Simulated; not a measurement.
# Simulated STM of Ir(533), part 2 of 3

Wanted: filled- and empty-state images of Ir(533).

Plane-wave DFT, LDA, built-in PAW (the session's first sound run).

So far, work function, upper face (eV): step 2 (relaxation) 5.59.

### Step 3. Images and spectra

This step: plane-wave DFT, LDA, built-in PAW; Tersoff-Hamann images.

In the Tersoff-Hamann model the current follows the density of the states between the Fermi level and the bias, at the tip's place. That density is a faint tail, so the mesh is dense, empty bands are added and converged tightly, and narrow windows give the spectrum.

input.yaml reads:

```yaml
crystal:
  lattice:
    - [2.71529004, 0.0, 0.0]
    - [-1.35764502, 8.90267376, 0.0]
    - [0.0, 0.0, 22.8559451008]
  atoms:
    - { symbol: Ir, position: [0.11627907, 0.23255814, 0.371894488] }
    - { symbol: Ir, position: [0.488372095, 0.97674419, 0.3975155904] }
    - { symbol: Ir, position: [0.860465115, 0.72093023, 0.4231366928] }
    - { symbol: Ir, position: [0.2345081096, 0.4687660909, 0.4439121215] }
    - { symbol: Ir, position: [0.6085630983, 0.2170467807, 0.4689025723] }
    - { symbol: Ir, position: [0.9781352346, 0.9561713862, 0.495077633] }
    - { symbol: Ir, position: [0.3468646514, 0.6940253684, 0.5204781666] }
    - { symbol: Ir, position: [0.7213912875, 0.4429274796, 0.546390696] }
    - { symbol: Ir, position: [0.0941227398, 0.188390153, 0.5673281842] }
    - { symbol: Ir, position: [0.4688285276, 0.9370797761, 0.5932744027] }
    - { symbol: Ir, position: [0.8464079331, 0.6928008727, 0.6158645269] }
kpoints:
  mp_grid: { grid: [22, 8, 1] }
hamiltonian:
  xc: lda
scf:
  occupations: { method: fermi_dirac, width: 0.05 }
  convergence: { dr2_threshold: 1.0e-09 }
  n_extra_bands: 23
efield:
  axis: 3
  dipole_correction: true
  ramp_position: 0.97
  ramp_width: 0.06
output:
  band_densities:
    - { e_range: [-0.1, 0] }
    - { e_range: [-0.5, 0] }
    - { e_range: [-1.0, 0] }
    - { e_range: [0, 0.1] }
    - { e_range: [0, 0.5] }
    - { e_range: [0, 1.0] }
    - { e_range: [-2.0, -1.8] }
    - { e_range: [-1.8, -1.6] }
    - { e_range: [-1.6, -1.4] }
    - { e_range: [-1.4, -1.2] }
    - { e_range: [-1.2, -1.0] }
    - { e_range: [-1.0, -0.8] }
    - { e_range: [-0.8, -0.6] }
    - { e_range: [-0.6, -0.4] }
    - { e_range: [-0.4, -0.2] }
    - { e_range: [-0.2, 0.0] }
    - { e_range: [0.0, 0.2] }
    - { e_range: [0.2, 0.4] }
    - { e_range: [0.4, 0.6] }
    - { e_range: [0.6, 0.8] }
    - { e_range: [0.8, 1.0] }
    - { e_range: [1.0, 1.2] }
    - { e_range: [1.2, 1.4] }
    - { e_range: [1.4, 1.6] }
    - { e_range: [1.6, 1.8] }
    - { e_range: [1.8, 2.0] }
  band_residual_tolerance: 0.0001
  dos: { projected: true, e_range: [-5, 4] }
  write_potential: true
  write_density: true
  volumetric_format: npy
```

Command:

```bash
> dft run input.yaml --threads 4 --pin off --max-ram 6144MiB --backend cpu --events-out ev --progress --plain --runs-dir out
```

Numbers of over 12 decimals in the logs are rounded to 6 here.

The program printed:

```text
[...]
Crystal: 11 atoms, lattice volume = 552.505 Å³
Basis set: ecut = 420 eV, 10849 PW (Γ)
Bands: 117, of which v1, the nominal top of the filled ones, is band 94 counted from 1 (93 counted from 0)
Symmetry: 1 space group operations
[...]
k-points: 90 of 176 (time reversal used)
[...]
SCF iter   1: F=—  HF=-128287.363495 eV  |F-HF|=—  |Δ(HF+E_count)|=         —  Δρ=6.87e-3  dr2=4.69e-1  ethr=1.77e-3  p=-0.003 e·Å  D=-8.21e-4 V/Å  ΔV_dip=0.02 eV  dr2_dipole=1.80e-3  V_vac-E_F(+/−)=5.24/5.22 eV  ⟨swp⟩=8.5  Hψ=48327  notcnv=0  defer=393
[...]
SCF iter  11: F=-128287.325693 eV  HF=-128287.325693 eV  |F-HF|=8.15e-10  |Δ(HF+E_count)|=   2.81e-9  Δρ=1.93e-7  dr2=2.66e-10  ethr=1.00e-12  p=-0.006 e·Å  D=-1.84e-3 V/Å  ΔV_dip=0.04 eV  dr2_dipole=6.19e-13  V_vac-E_F(+/−)=5.60/5.56 eV  ⟨swp⟩=20.7  Hψ=39169  notcnv=0
SCF 1 converged in 11 iterations: F = -128287.325693 eV  dr2 = 2.66e-10
[...]
NSCF: frozen V_eff on 32 k-points
efield: sawtooth ramp at fractional position 0.9700 (kept from the solve that this one continues, or follows in the run), width 0.0600; the density the first Hamiltonian is built on has a dipole p = -0.006 e·Å; the dipole correction subtracts the counter field D = -1.84e-3 V/Å, which shifts the + side's vacuum level by +0.04 eV against the − side's; the planar-averaged density in the ramp window peaks in size at 2.2e-7 e/Å³
[...]
SCF converged after 11 iterations
Free energy (F): -128287.325693 eV
[...]
Internal energy: -128287.206068 eV  (E = F + TS)
E sigma→0 (E₀):  -128287.265881 eV
Entropy (-TS):   -0.119625 eV (-10.875 meV/atom)
Fermi energy:    3.137748 eV
Dipole field:    D = -0.001838 V/Å  (p = -0.005611 e·Å, saw-weighted, corrected)
Work function:   Φ+ = 5.5999 eV   Φ− = 5.5579 eV
[...]
--- Band table (eV; the first three rows and the last of 90) ---
  k-point 0: bands = [... 90 lower, 2.3570, 2.4191, 2.5255, 2.6700, 2.9463, 2.9944, 3.1800, 3.3159, ... 19 higher]
  k-point 1: bands = [... 90 lower, 2.3156, 2.4117, 2.6898, 2.8571, 2.9257, 2.9791, 3.1062, 3.2485, ... 19 higher]
  k-point 2: bands = [... 90 lower, 2.3694, 2.4865, 2.7028, 2.7741, 2.8561, 3.0412, 3.1882, 3.4116, ... 19 higher]
  k-point 89: bands = [... 90 lower, 3.6530, 3.6699, 3.7754, 3.7819, 4.1314, 4.1467, 4.2910, 4.3545, ... 19 higher]
--- Band densities, each state counted as filled ---
  window                                       electrons  max residual (eV)  cut levels
  e_range: [-0.1, 0]                            1.431818             3.0e-6           0
  e_range: [-0.5, 0]                            6.693182             3.0e-6           0
  e_range: [-1, 0]                             13.102273             3.0e-6           0
  e_range: [0, 0.1]                             1.443182             9.6e-6           0
  e_range: [0, 0.5]                             8.397727             3.4e-5           0
  e_range: [0, 1]                              15.090909             3.5e-5           0
  e_range: [-2, -1.8]                           2.397727             2.1e-6           0
  e_range: [-1.8, -1.6]                         3.068182             2.3e-6           0
  e_range: [-1.6, -1.4]                         3.318182             2.1e-6           0
  e_range: [-1.4, -1.2]                         2.715909             2.0e-6           0
  e_range: [-1.2, -1]                           2.397727             2.3e-6           0
  e_range: [-1, -0.8]                           2.465909             2.5e-6           0
  e_range: [-0.8, -0.6]                         2.545455             2.7e-6           0
  e_range: [-0.6, -0.4]                         2.659091             2.6e-6           0
  e_range: [-0.4, -0.2]                         2.431818             2.7e-6           0
  e_range: [-0.2, 0]                            3.000000             3.0e-6           0
  e_range: [0, 0.2]                             2.852273             2.5e-5           0
  e_range: [0.2, 0.4]                           3.522727             2.4e-5           0
  e_range: [0.4, 0.6]                           3.159091             3.4e-5           0
  e_range: [0.6, 0.8]                           2.863636             3.5e-5           0
  e_range: [0.8, 1]                             2.693182             3.5e-5           0
  e_range: [1, 1.2]                             2.215909             3.2e-5           0
  e_range: [1.2, 1.4]                           2.125000             3.2e-5           0
  e_range: [1.4, 1.6]                           0.988636             3.4e-5           0
  e_range: [1.6, 1.8]                           0.693182             3.3e-5           0
  e_range: [1.8, 2]                             0.636364             3.3e-5           0
```

The job ended after 12 min (4 threads of Arm Neoverse N1, shared host; peak memory 5.5 GiB; 47 min of CPU time).

The column dr2 measures how far the density is from self-consistency, as an energy; F and HF (Harris–Foulkes) agree once it is small.

This step gave:

```yaml
energy_at_zero_smearing: -128287.2659 eV
work_function_upper_face: 5.600 eV
work_function_lower_face: 5.558 eV
dipole_along_the_normal: -0.005611 e·Å
decay_constant_at_minus_0p1_v: 1.274 Å⁻¹
decay_constant_at_minus_0p5_v: 1.307 Å⁻¹
decay_constant_at_minus_1_v: 1.320 Å⁻¹
decay_constant_at_plus_0p1_v: 1.332 Å⁻¹
decay_constant_at_plus_0p5_v: 1.270 Å⁻¹
decay_constant_at_plus_1_v: 1.243 Å⁻¹
step_between_the_vacuum_levels: 0.04200 eV
```

Tip height over the top atom over a1 and a2. Constant current at the density 9.868e-07 e/Å^3, sample bias +0.1 V.

Ten even steps from '0' (2.97 Å) to '9' (4.35 Å):
```
66666666666666666666
77777777777777777777
88888888888888888888
88888888888888888888
99999999999999999999
99999999999999999999
99999999999999999999
99999999999999999999
99999999999999999999
88888888888888888888
77777777777777777777
55555555556666666666
33333333334444444443
11111111111111111111
00000000000000000000
00000000000000000000
11111111111111111111
22222222222222222222
33333333333333333333
44444444444444444444
55555555555555555555
66666666666666666666
```
Columns: a1 from 0 to 0.95; rows upwards: a2 from 0 to 0.984.

Tip height over the top atom over a1 and a2. Constant current at the density 1.919e-05 e/Å^3, sample bias +1 V.

Values in Å, 12 rows by 16 columns, each cell a mean:
```
3.84 3.84 3.84 3.84 3.84 3.85 3.85 3.85 3.85 3.85 3.85 3.84 3.84 3.84 3.84 3.84
4.10 4.10 4.10 4.09 4.09 4.09 4.08 4.08 4.08 4.09 4.09 4.09 4.10 4.10 4.10 4.10
4.29 4.29 4.28 4.28 4.27 4.27 4.27 4.27 4.27 4.28 4.28 4.29 4.29 4.29 4.30 4.30
4.37 4.36 4.36 4.35 4.35 4.34 4.34 4.35 4.35 4.36 4.36 4.37 4.37 4.37 4.37 4.37
4.31 4.30 4.30 4.29 4.29 4.29 4.29 4.29 4.30 4.30 4.31 4.31 4.32 4.32 4.31 4.31
4.10 4.09 4.08 4.08 4.08 4.08 4.08 4.09 4.09 4.10 4.10 4.11 4.11 4.11 4.11 4.10
3.69 3.69 3.68 3.68 3.68 3.68 3.69 3.69 3.70 3.70 3.71 3.71 3.71 3.71 3.70 3.70
3.25 3.25 3.24 3.24 3.24 3.25 3.25 3.25 3.25 3.25 3.25 3.26 3.26 3.25 3.25 3.25
3.10 3.10 3.10 3.10 3.10 3.09 3.09 3.08 3.08 3.07 3.07 3.07 3.08 3.08 3.09 3.09
3.18 3.18 3.18 3.18 3.18 3.18 3.18 3.17 3.17 3.17 3.17 3.17 3.17 3.17 3.18 3.18
3.38 3.38 3.38 3.39 3.39 3.40 3.41 3.41 3.41 3.41 3.41 3.41 3.40 3.40 3.39 3.38
3.65 3.65 3.65 3.66 3.67 3.67 3.68 3.68 3.68 3.68 3.68 3.67 3.67 3.66 3.65 3.65
```
Columns: a1 from 0 to 0.95; rows upwards: a2 from 0 to 0.984.

Tip height over the top atom over a1 and a2. Constant current at the density 1.654e-06 e/Å^3, sample bias -0.1 V.

Ten even steps from '0' (2.96 Å) to '9' (4.33 Å):
```
66666666666666666666
77777777777777777777
88888888888888888888
88888888888888888888
99999999999999999999
99999999999999999999
99999999999999999999
99999999999999999999
99999999999999999999
88888888888899999999
88777777778888888888
66666666666666666666
44444444444555555554
22222222222222222222
00000000000000000000
00000000000000000000
00000000000000000000
11111111111111111111
33333333333333333333
44444444444444444444
55555555555555555555
66666666666666666666
```
Columns: a1 from 0 to 0.95; rows upwards: a2 from 0 to 0.984.

Tip height over the top atom over a1 and a2. Constant current at the density 1.312e-05 e/Å^3, sample bias -1 V.

Values in Å, 12 rows by 16 columns, each cell a mean:
```
3.90 3.90 3.90 3.90 3.90 3.90 3.91 3.91 3.91 3.91 3.90 3.90 3.90 3.90 3.90 3.90
4.09 4.09 4.09 4.09 4.09 4.09 4.09 4.09 4.09 4.09 4.09 4.09 4.09 4.09 4.09 4.09
4.24 4.24 4.24 4.24 4.24 4.24 4.24 4.24 4.24 4.24 4.24 4.24 4.24 4.24 4.24 4.24
4.31 4.31 4.31 4.31 4.31 4.30 4.30 4.31 4.31 4.31 4.31 4.31 4.31 4.31 4.31 4.31
4.28 4.27 4.27 4.27 4.27 4.27 4.27 4.27 4.27 4.27 4.28 4.28 4.28 4.28 4.28 4.28
4.12 4.12 4.11 4.11 4.11 4.11 4.11 4.12 4.12 4.12 4.12 4.12 4.12 4.12 4.12 4.12
3.79 3.79 3.79 3.79 3.79 3.79 3.79 3.79 3.79 3.80 3.80 3.80 3.80 3.80 3.80 3.79
3.37 3.37 3.37 3.37 3.37 3.37 3.38 3.38 3.38 3.38 3.38 3.38 3.38 3.38 3.38 3.38
3.19 3.19 3.19 3.19 3.19 3.19 3.18 3.18 3.18 3.18 3.18 3.18 3.18 3.18 3.18 3.19
3.31 3.31 3.31 3.31 3.31 3.31 3.31 3.31 3.31 3.31 3.31 3.31 3.31 3.31 3.31 3.31
3.53 3.53 3.53 3.53 3.54 3.54 3.54 3.54 3.54 3.54 3.54 3.54 3.54 3.54 3.53 3.53
3.75 3.75 3.76 3.76 3.76 3.76 3.76 3.77 3.77 3.77 3.76 3.76 3.76 3.76 3.76 3.76
```
Columns: a1 from 0 to 0.95; rows upwards: a2 from 0 to 0.984.

Density over a1 and a2. Constant height 4 Å over the top atom, sample bias -0.5 V.

Ten even steps from '0' (0.11 × 1e-5 e/Å³) to '9' (2.00 × 1e-5 e/Å³):
```
22222222222222222222
33333333333333333333
44444444444444444444
55555555555555555555
77777777777777777777
88888888888888888888
99999999999999999999
99999999999999999999
88888888888888888888
66666666666666777766
44444444444444444444
22222222222222222222
11111111111111111111
00000000000000000000
00000000000000000000
00000000000000000000
00000000000000000000
00000000000000000000
00000000000000000000
00000000000000000000
11111111111111111111
11111122222222211111
```
Columns: a1 from 0 to 0.95; rows upwards: a2 from 0 to 0.984.

Table of local density of states 4 A over the top atom by energy, zero at the Fermi level; values in e/(Å³ eV):

```
energy (eV)  mean over the cell  over Ir (atom 11)
      -1.90              2.8e-6             3.2e-6
      -1.70              3.4e-6             5.6e-6
      -1.50              6.4e-6             1.6e-5
      -1.30              4.5e-6             1.1e-5
      -1.10              5.3e-6             1.1e-5
      -0.90              6.3e-6             1.2e-5
      -0.70              1.2e-5             2.7e-5
      -0.50              1.4e-5             3.5e-5
      -0.30              1.6e-5             3.9e-5
      -0.10              1.8e-5             4.4e-5
      -0.05              1.7e-5             4.0e-5
       0.05              9.9e-6             2.6e-5
       0.10              1.2e-5             3.1e-5
       0.30              1.9e-5             4.8e-5
       0.50              2.4e-5             7.1e-5
       0.70              2.4e-5             7.1e-5
       0.90              1.7e-5             4.0e-5
       1.10              1.9e-5             4.5e-5
       1.30              2.7e-5             6.3e-5
       1.50              2.5e-5             5.6e-5
       1.70              3.3e-5             7.5e-5
       1.90              3.5e-5             7.0e-5
```

States from -0.1 to 0 eV. Table of planar mean of the window's density by height over the top atom:

```
height over the top atom (Å)  planar mean of the window's density (e/Å³)
                        1.50                                      7.6e-4
                        1.75                                      4.3e-4
                        2.00                                      2.4e-4
                        2.25                                      1.3e-4
                        2.50                                      7.1e-5
                        2.75                                      3.9e-5
                        3.00                                      2.1e-5
                        3.25                                      1.1e-5
                        3.50                                      5.9e-6
                        3.75                                      3.1e-6
                        4.00                                      1.7e-6
                        4.25                                      8.7e-7
                        4.50                                      4.6e-7
                        4.75                                      2.4e-7
                        5.00                                      1.3e-7
                        5.25                                      6.7e-8
                        5.50                                      3.5e-8
                        5.75                                      1.9e-8
                        6.00                                      9.8e-9
                        6.25                                      5.2e-9
                        6.50                                      2.7e-9
                        6.75                                      1.5e-9
                        7.00                                     7.8e-10
```

Projected DOS per atom over height of the atomic layer and energy from the Fermi level. Layers: Ir Ir Ir Ir Ir Ir Ir Ir Ir Ir Ir from below.

Values in states/eV, 22 rows by 11 columns, each cell a mean:
```
0.18 0.23 0.20 0.22 0.21 0.22 0.21 0.22 0.20 0.23 0.19
0.20 0.20 0.18 0.18 0.21 0.22 0.21 0.18 0.18 0.20 0.20
0.23 0.25 0.21 0.22 0.25 0.27 0.25 0.22 0.21 0.25 0.23
0.22 0.24 0.22 0.22 0.25 0.23 0.25 0.22 0.22 0.25 0.22
0.26 0.26 0.25 0.25 0.26 0.24 0.26 0.25 0.25 0.27 0.26
0.32 0.28 0.29 0.28 0.27 0.23 0.27 0.29 0.32 0.33 0.36
0.75 0.73 0.83 0.85 0.69 0.66 0.74 0.79 0.77 0.76 0.84
1.12 0.97 1.15 1.10 1.31 1.35 1.33 1.07 1.12 0.96 1.10
1.56 1.52 1.55 1.33 1.38 1.50 1.44 1.31 1.50 1.46 1.52
1.51 1.46 1.08 1.33 1.28 1.20 1.13 1.40 1.17 1.41 1.34
1.60 1.23 0.89 1.05 1.11 1.03 1.07 1.10 0.94 1.14 1.54
1.60 0.97 1.05 1.18 0.92 0.98 0.92 1.27 1.04 0.92 1.47
1.58 1.13 1.05 1.24 0.88 0.95 0.84 1.24 1.03 1.16 1.54
1.99 1.55 1.67 1.06 0.92 0.97 0.94 1.18 1.62 1.53 1.97
1.69 1.34 1.09 0.96 0.66 0.79 0.71 1.03 1.20 1.30 1.65
1.46 1.20 1.17 1.04 0.59 0.57 0.57 1.04 1.12 1.09 1.43
1.74 1.62 1.50 1.20 0.80 0.78 0.73 1.29 1.55 1.45 1.60
1.73 1.74 2.08 1.73 1.26 1.14 1.12 1.86 1.98 1.70 1.60
1.34 1.49 1.79 1.65 1.27 1.16 1.22 1.69 1.87 1.35 1.10
1.17 1.43 1.51 1.62 1.05 1.20 1.19 1.53 1.49 1.37 1.16
1.08 0.94 1.00 0.83 0.86 0.94 0.88 0.77 1.06 1.14 1.31
0.84 1.27 1.09 0.98 0.95 1.28 0.90 0.95 1.05 1.23 0.89
```
Columns: height of the atomic layer (Å) from 8.5 to 14.1 (not evenly spaced); rows upwards: energy from the Fermi level (eV) from -4.97 to 3.92.

Band density in the ca plane at fractional y = 0.956, with atoms of Ir within 0.2 Å of it.

Ten steps, logarithmic in the rise over the least value, from '0' (0.00 × 1e-2 Å⁻³) to '9' (4.70 × 1e-2 Å⁻³), each cell a mean:
```
00000000000123455544689998545654432100000000
00000000000124568874578886457876532100000000
00000000000135689986356764479998643100000000
00000000001235799998424442599999753100000000
00000000001235799997335542589998753100000000
00000000000134689986457775469997642100000000
00000000000124567764578887457876432100000000
00000000000123445544699998535554332100000000
```
Columns run along c (16.0 Å, from fractional 0.13 to 0.83 of the cell), rows up along a (2.7 Å). Atoms in or near the plane, at fractional coordinates: Ir at (0.40, 0.49), Ir at (0.50, 0.98), Ir at (0.59, 0.47).

Band density in the ca plane at fractional y = 0.956, with atoms of Ir within 0.2 Å of it.

Ten steps, logarithmic in the rise over the least value, from '0' (0.00 Å⁻³) to '9' (0.19 Å⁻³), each cell a mean:
```
00000000000123455543689998534554432100000000
00000000001134568864478986457876532100000000
00000000001235789986457764478998643100000000
00000000001235799998424442589998753100000000
00000000001235799997435543589998753100000000
00000000001235689986457775468997642100000000
00000000001134567764579987446776432100000000
00000000000123445433689998534544432100000000
```
Columns run along c (16.0 Å, from fractional 0.13 to 0.83 of the cell), rows up along a (2.7 Å). Atoms in or near the plane, at fractional coordinates: Ir at (0.40, 0.49), Ir at (0.50, 0.98), Ir at (0.59, 0.47).

(Continued in part 3 of 3.)

[Logs are printed without paths, hosts, clocks, repeated set-up lines and the standing remarks that a program may print on its own settings, such as how far it seeks lower states.]

[Hosts, paths, dates, database ids (printed as entryN), source tags and the programs' standing remarks are cut or masked in the printed files.]
